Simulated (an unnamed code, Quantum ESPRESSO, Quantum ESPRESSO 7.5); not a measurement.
**STM maps of 1T-ZrSeTe, 1 layer**

Aim: filled- and empty-state images of 1T-ZrSeTe, 1 layer in the Tersoff-Hamann picture.

Calculated with Quantum ESPRESSO 7.5; plane-wave DFT, PBE, GBRV ultrasoft pseudopotentials (geometry and cross-check by the unnamed code with PAW datasets; geometry under PBE).

This is a report of a sequence of runs, with most program output left out.

## 1. The starting structure

The cell holds 3 atoms: 1 Te, 1 Zr and 1 Se. Cell: a = 3.885 Å, b = 3.885 Å, c = 19.622 Å, α = 90.0°, β = 90.0°, γ = 120.0°. It derives from ZrSeTe. Vacuum lies along c.

This sheet is a model structure: its symmetry is held, and its stability is not tested here.

## 2. Relaxation with the unnamed code

A relaxation in the unnamed code fixes the structure of this slab for the runs on it.

The input, input.yaml:

```yaml
crystal:
  lattice:
    - [3.885, 0.0, 0.0]
    - [-1.9425, 3.3645086937, 0.0]
    - [0.0, 0.0, 19.621984967]
  atoms:
    - { symbol: Te, position: [0.6666666667, 0.3333333333, 0.4077059489] }
    - { symbol: Zr, position: [0.0, 0.0, 0.5073068256] }
    - { symbol: Se, position: [0.3333333333, 0.6666666667, 0.5922940511] }
kpoints:
  mp_grid: { grid: [12, 12, 1] }
hamiltonian:
  xc: pbe
scf:
  occupations: { method: fermi_dirac, width: 0.05 }
  convergence: { dr2_threshold: 1.0e-08 }
relax:
  f_tol: 0.02
output:
  write_potential: true
  write_density: true
  volumetric_format: npy
```

The run is started by

```
$ dft run input.yaml --threads 4 --pin off --max-ram 8192MiB --backend cpu --events-out ev --progress --plain --runs-dir out
```

Run time: 11 s. Hardware: 4 threads of Arm Neoverse V2, shared host; peak memory 0.59 GiB; 40 s of CPU time.

Relaxation path:

```tsv
step	energy less that of the first step (eV)	largest force component (eV/Å)
1	0.0000	1.3271
2	-0.1292	0.5353
3	-0.1487	0.0422
4	-0.1489	0.0074
```

The atoms that moved most (Å):

```tsv
atom	dx	dy	dz	length
Se3	0.000	0.000	-0.146	0.146
Te1	0.000	0.000	0.106	0.106
Zr2	0.000	0.000	0.040	0.040
```

Final coordinates:

```xyz
3
Lattice="3.8850 0.0000 0.0000 -1.9425 3.3645 0.0000 0.0000 0.0000 19.6220" Properties=species:S:1:pos:R:3
Te    1.9425    1.1215    8.1055
Zr    0.0000    0.0000    9.9945
Se    0.0000    2.2430   11.4763
```

The relaxation lowers the energy by 50 meV an atom.

Read from the output:

- free energy: -16636.2403 eV
- energy at zero smearing: -16636.2378 eV
- smearing term TS: 0.004979 eV
- Fermi energy: -0.1640 eV
- symmetry operations: 6

## 3. SCF with pw.x

The faces differ, yet the run goes without a dipole correction: the window maps sit close to the surface, but its vacuum levels are no clean work functions.

Level of this step: plane-wave DFT, PBE, GBRV ultrasoft pseudopotentials (Quantum ESPRESSO 7.5).

The input, scf.in:

```
&control
  prefix = 'scf'
  outdir = './out'
  pseudo_dir = './pseudo'
  calculation = 'scf'
  tprnfor = .true.
/
&system
  ibrav = 0
  nat = 3
  ntyp = 3
  ecutwfc = 40
  ecutrho = 200
  occupations = 'smearing'
  smearing = 'gaussian'
  degauss = 0.01
/
&electrons
  conv_thr = 1e-07
  mixing_beta = 0.4
  electron_maxstep = 120
  mixing_mode = 'local-TF'
/
ATOMIC_SPECIES
  Te  127.6000  te_pbe_v1.uspp.F.UPF
  Zr  91.2240  zr_pbe_v1.uspp.F.UPF
  Se  78.9710  se_pbe_v1.uspp.F.UPF
CELL_PARAMETERS angstrom
  3.88499999999853 0.00000000000000 0.00000000000000
  -1.94249999999927 3.36450869370127 0.00000000000000
  0.00000000000000 0.00000000000000 19.62198496700000
ATOMIC_POSITIONS crystal
  Te  0.666666666667 0.333333333333 0.413083790537
  Zr  0.000000000000 -0.000000000000 0.509351027381
  Se  0.333333333333 0.666666666667 0.584872007682
K_POINTS automatic
  12 12 1 0 0 0
```

The run is started by

```
$ OMP_NUM_THREADS=1 mpirun -n 4 pw.x -nk 4 -in scf.in > scf.out
```

Numbers from this step:

```
free energy             : -2306.1960 eV
energy at zero smearing : -2306.1933 eV
Fermi energy            : -0.7293 eV
```

By routine:

```tsv
routine	calls
PWSCF	1
electrons	1
c_bands	14
cegterg	70
h_psi	244
fftw	6566
vloc_psi	244
mix_rho	14
sum_band	14
ffts	1504
newd	14
init_run	1
v_of_rho	14
calbec	334
```

## 4. Potential by pp.x

The electrostatic potential (plot_num = 11) is written and averaged over planes.

The input, pot.in:

```
&inputpp
  prefix = 'scf'
  outdir = './out'
  filplot = 'pot.dat'
  plot_num = 11
/
```

The run is started by

```
$ OMP_NUM_THREADS=1 mpirun -n 4 pp.x -in pot.in > pot.out
```

This step gave:

* slope of the potential above: -0.002937 eV/Å
* upper vacuum line continued to the top atoms, over the Fermi level: 4.929 eV
* slope of the potential below: -0.003005 eV/Å
* lower vacuum line continued to the bottom atoms, over the Fermi level: 4.881 eV

Electrostatic potential energy of an electron; zero at the Fermi level. The potential energy, planar mean by z:

```tsv
z (Å)	potential energy, planar mean (eV)
0.0	4.91
0.5	4.90
1.0	4.90
1.5	4.90
2.0	4.90
2.5	4.90
3.0	4.90
3.5	4.89
4.0	4.89
4.5	4.89
5.0	4.88
5.5	4.85
6.0	4.74
6.5	4.29
7.0	2.48
7.5	6.61
8.0	18.4
8.5	11.8
9.0	-2.04
9.5	-9.52
10.0	-18.3
10.5	-10.2
11.0	-7.80
11.5	-11.2
12.0	-3.20
12.5	3.05
13.0	4.52
13.5	4.83
14.0	4.90
14.5	4.92
15.0	4.92
15.5	4.92
16.0	4.92
16.5	4.91
17.0	4.91
17.5	4.91
18.0	4.91
18.5	4.91
19.0	4.91
19.5	4.91
```

A straight line through the vacuum has a slope of 3 meV/Å; the tail of the density may enter that fit.

## 5. Denser mesh at fixed density

An energy window needs more k-points and empty bands than the ground state, and tightly converged tails in the vacuum.

nscf.in, as its differences from the input of step 3:

```diff
@@ -1,7 +1,6 @@
 &control
-  prefix = 'scf'
+  prefix = 'nscf'
   outdir = './out'
   pseudo_dir = './pseudo'
-  calculation = 'scf'
-  tprnfor = .true.
+  calculation = 'nscf'
 /
@@ -16,5 +15,6 @@
   degauss = 0.01
+  nbnd = 19
 /
 &electrons
-  conv_thr = 1e-07
+  conv_thr = 1e-09
   mixing_beta = 0.4
@@ -22,2 +22,3 @@
   mixing_mode = 'local-TF'
+  diago_full_acc = .true.
 /
@@ -36,2 +37,2 @@
 K_POINTS automatic
-  12 12 1 0 0 0
+  18 18 1 0 0 0
```

The run is started by

```
$ cp -r out/scf.save out/nscf.save
$ cp out/scf.xml out/nscf.xml
$ OMP_NUM_THREADS=1 mpirun -n 4 pw.x -nk 1 -in nscf.in > nscf.out
```

This step gave:

| Quantity | Value |
| --- | --- |
| Fermi energy | -0.709 eV |

By routine:

```tsv
routine	calls
PWSCF	1
electrons	1
c_bands	1
cegterg	183
h_psi	3508
vloc_psi	3508
fftw	89102
h_psi:calbec	3508
calbec	3508
add_vuspsi	3508
s_psi	3508
cdiaghg	3325
init_run	1
g_psi	3288
```

## 6. States from -1 to 0 eV

plot_num = 10 sums |ψ|² between emin and emax. In the Tersoff-Hamann picture the current is taken as proportional to this sum, best at low bias; filled states show at negative sample bias.

The input, ildos0.in:

```
&inputpp
  prefix = 'nscf'
  outdir = './out'
  filplot = 'ildos0.dat'
  plot_num = 10
  emin = -1.709
  emax = -0.709
/
```

The run is started by

```
$ OMP_NUM_THREADS=1 mpirun -n 4 pp.x -in ildos0.in > ildos0.out
```

Read from the output:

* corrugation, -1 to 0 eV, current set at 2.5 Å: 0.4787 Å
* decay constant κ of the states from -1 to 0 eV (the density falls as exp(−2κz)): 1.343 Å⁻¹

Window -1 to 0 eV. The planar mean of the window's density by height over the top atom:

```tsv
height over the top atom (Å)	planar mean of the window's density (e/Å³)
1.50	1.5e-4
1.70	7.4e-5
1.90	3.7e-5
2.10	1.9e-5
2.30	1.0e-5
2.50	5.4e-6
2.70	3.0e-6
2.90	1.7e-6
3.10	9.4e-7
3.30	5.4e-7
3.50	3.2e-7
3.70	2.1e-7
3.90	1.4e-7
4.10	8.9e-8
4.30	4.1e-8
4.50	7.8e-9
4.70	-3.0e-9
4.90	5.4e-9
```

Density over a1 and a2. Window -1 to 0 eV about the Fermi level; constant height, 2.5 Å over the top atom.

Ten even steps from '_' (2.19 × 1e-6 e/Å³) to '@' (7.88 × 1e-6 e/Å³), each cell a mean:
```
....::----======**####%%@@%%%%%%%%@@@@%%%%%%@@@@######++======--::......
::::======++++**####%%@@@@%%%%%%@@@@%%%%%%%%@@%%##%%##++++======::::::::
::======****####%%%%%%@@%%%%%%@@@@%%%%@@@@@@%%%%######**++====--::::--::
======++######%%@@@@@@@@%%##%%%%####%%@@@@@@%%%%######++======--::::::--
--++**####%%%%@@@@%%##******++******##%%@@@@%%%%##%%##++==----::--::----
++####%%%%@@@@%%%%%%**==========++##%%%%@@@@%%######**======::::::--====
####%%@@%%@@@@##**++==--..::====++**%%@@@@%%@@%%##**==------::::----==++
%%%%@@%%%%@@%%##++====::..--==++**##%%@@%%%%@@%%##**==--==::::----==++##
%%%%%%%%%%%%%%##++========++**%%%%%%%%%%%%%%%%##**======--::======++##%%
%%%%%%@@@@@@%%##**++++++****%%@@@@@@%%%%%%%%****++====--::--======****%%
%%@@@@%%%%%%%%####%%####%%%%%%%%%%@@@@%%%%**======--::::::--======++##%%
%%%%%%%%%%@@@@%%%%%%@@@@%%%%%%%%%%%%%%##**++==--::..--::::--====++##%%%%
%%%%%%%%%%@@@@@@@@@@@@@@%%%%%%%%%%****++++++--::::::::..::--==++++**##%%
%%@@@@%%##%%%%%%%%%%%%@@@@%%%%##**======----::....::....::--======++##%%
############################**++====--::::::::..__..::..::--======****##
++**################++++==========--::::::::::....::::::::--====--====++
====++++**++++++======------==----::::::::::::::::..::::::--====----====
================--------::::--------------==--------------::::::--------
----====----------::::::::--============++++==============::..::::------
::::::::::::::::--::--------==++++==++****++==++++====------::::--::--::
..__::::::----------======****##****%%##%%##**####++==--====----::::--::
__..::::..--==----==++++##%%%%%%%%%%%%%%%%%%%%%%%%**++==----==--::::::..
```
Columns: a1 from 0 to 0.972; rows upwards: a2 from 0 to 0.972.

Tip height over the top atom over a1 and a2. Window -1 to 0 eV about the Fermi level; constant current, set by the mean density at 2.5 Å.

Ten even steps from '_' (2.19 Å) to '@' (2.63 Å), each cell a mean:
```
..::------==++**####%%%%%%@@@@@@@@@@@@@@@@@@@@%%%%%%##****++==------::__
::----==++****##%%@@@@%%%%@@@@@@%%%%@@@@@@@@%%@@@@%%##****++==----::::::
----++**######@@@@@@%%%%%%%%%%%%%%%%%%%%%%%%%%@@@@%%####**++==----::::--
==++**##%%%%%%@@%%%%%%%%%%%%%%%%%%%%%%%%%%%%@@@@%%%%##****++------------
++**##%%@@@@@@%%%%%%%%######**####%%%%%%%%%%@@@@@@%%##****++==------==++
**##%%@@@@%%%%%%%%%%%%++++++++++##%%%%%%%%%%%%@@@@%%##**++++========****
##%%@@@@%%%%%%%%##**++++====++++**%%%%%%%%%%@@@@%%##**++++++++++++++****
%%@@@@@@%%%%%%%%##++++====++++**##%%%%%%%%@@@@%%%%##++++======++==++**##
%%@@@@@@%%%%%%%%**++++++++**##%%%%%%%%@@@@@@%%%%##**++========++++####%%
%%@@@@%%%%%%%%%%##**##**####%%%%%%%%@@@@%%%%####**++==--====--++**####%%
@@@@@@%%%%%%%%%%##%%%%%%%%%%%%%%@@@@@@%%%%##****======----====++**##%%%%
%%@@@@@@%%%%%%%%%%%%%%%%%%%%@@@@@@%%%%%%##**++======----======++**##%%%%
%%@@@@@@%%%%%%%%%%%%%%%%%%@@@@%%%%####**++++------::::------==++**##%%%%
%%%%@@@@@@@@@@@@@@@@@@@@%%%%%%%%##****++==----::....::------==++**####%%
%%%%%%@@@@%%%%@@@@@@%%%%########**++====--::....__..::--======++**######
######################******++++======----::......::::--======++++******
********####**********++++++==--====--------------------======++==++****
==++++++++++++++++++++++==++==--==========----========--======++++++++++
------------------==++++==++======++++++++++++++++++========++++==--==--
------::----------==++++++++**********####**********++++==++==------::--
..::::::::::----==++******##########%%%%%%%%########**++++++==----::::::
____..::------==++****####%%%%%%%%%%@@%%%%%%%%%%%%##****++++------::..__
```
Columns: a1 from 0 to 0.972; rows upwards: a2 from 0 to 0.972.

Density of the states in the window in the ca plane at fractional y = 0.333, with atoms of Te within 0.2 Å of it.

Values in units of 1e-2 Å⁻³, 6 rows by 16 columns, each cell a mean:
```
0.0 0.0 0.0 0.0 0.0 0.1 1.2 2.7 1.1 0.3 0.3 0.1 0.0 0.0 0.0 0.0
0.0 0.0 0.0 0.0 0.0 0.1 0.6 1.5 0.3 0.1 0.0 0.0 0.0 0.0 0.0 0.0
0.0 0.0 0.0 0.0 0.0 0.1 0.8 1.5 0.6 0.1 0.1 0.0 0.0 0.0 0.0 0.0
0.0 0.0 0.0 0.0 0.0 0.1 1.0 2.6 1.2 0.3 0.4 0.1 0.0 0.0 0.0 0.0
0.0 0.0 0.0 0.0 0.0 0.0 0.2 0.7 0.9 0.3 0.6 0.2 0.0 0.0 0.0 0.0
0.0 0.0 0.0 0.0 0.0 0.0 0.4 1.2 1.0 0.3 0.6 0.2 0.0 0.0 0.0 0.0
```
Columns run along c (16.0 Å, from fractional 0.05 to 0.87 of the cell), rows up along a (3.9 Å). Atoms in or near the plane, at fractional coordinates: Te at (0.41, 0.67).

Shared out to the nearest atoms, the density of the states in the window (by size) has 53 % on Te; its largest share on one atom is 53 % (Te1), and it takes 2 of the 3 atoms to pass 80 %.

(Part 1 of 2 ends here.)

[Logs are printed without paths, hosts, clocks, repeated set-up lines and the standing remarks that a program may print on its own settings, such as how far it seeks lower states.]

[Hosts, paths, dates, database ids (printed as entryN), source tags and the programs' standing remarks are cut or masked in the printed files.]

[Maps of the electrostatic potential energy from the unnamed code leave out the sawtooth potential of an applied field or a dipole correction, so their vacuum need not be flat; planar profiles and work functions include it.]
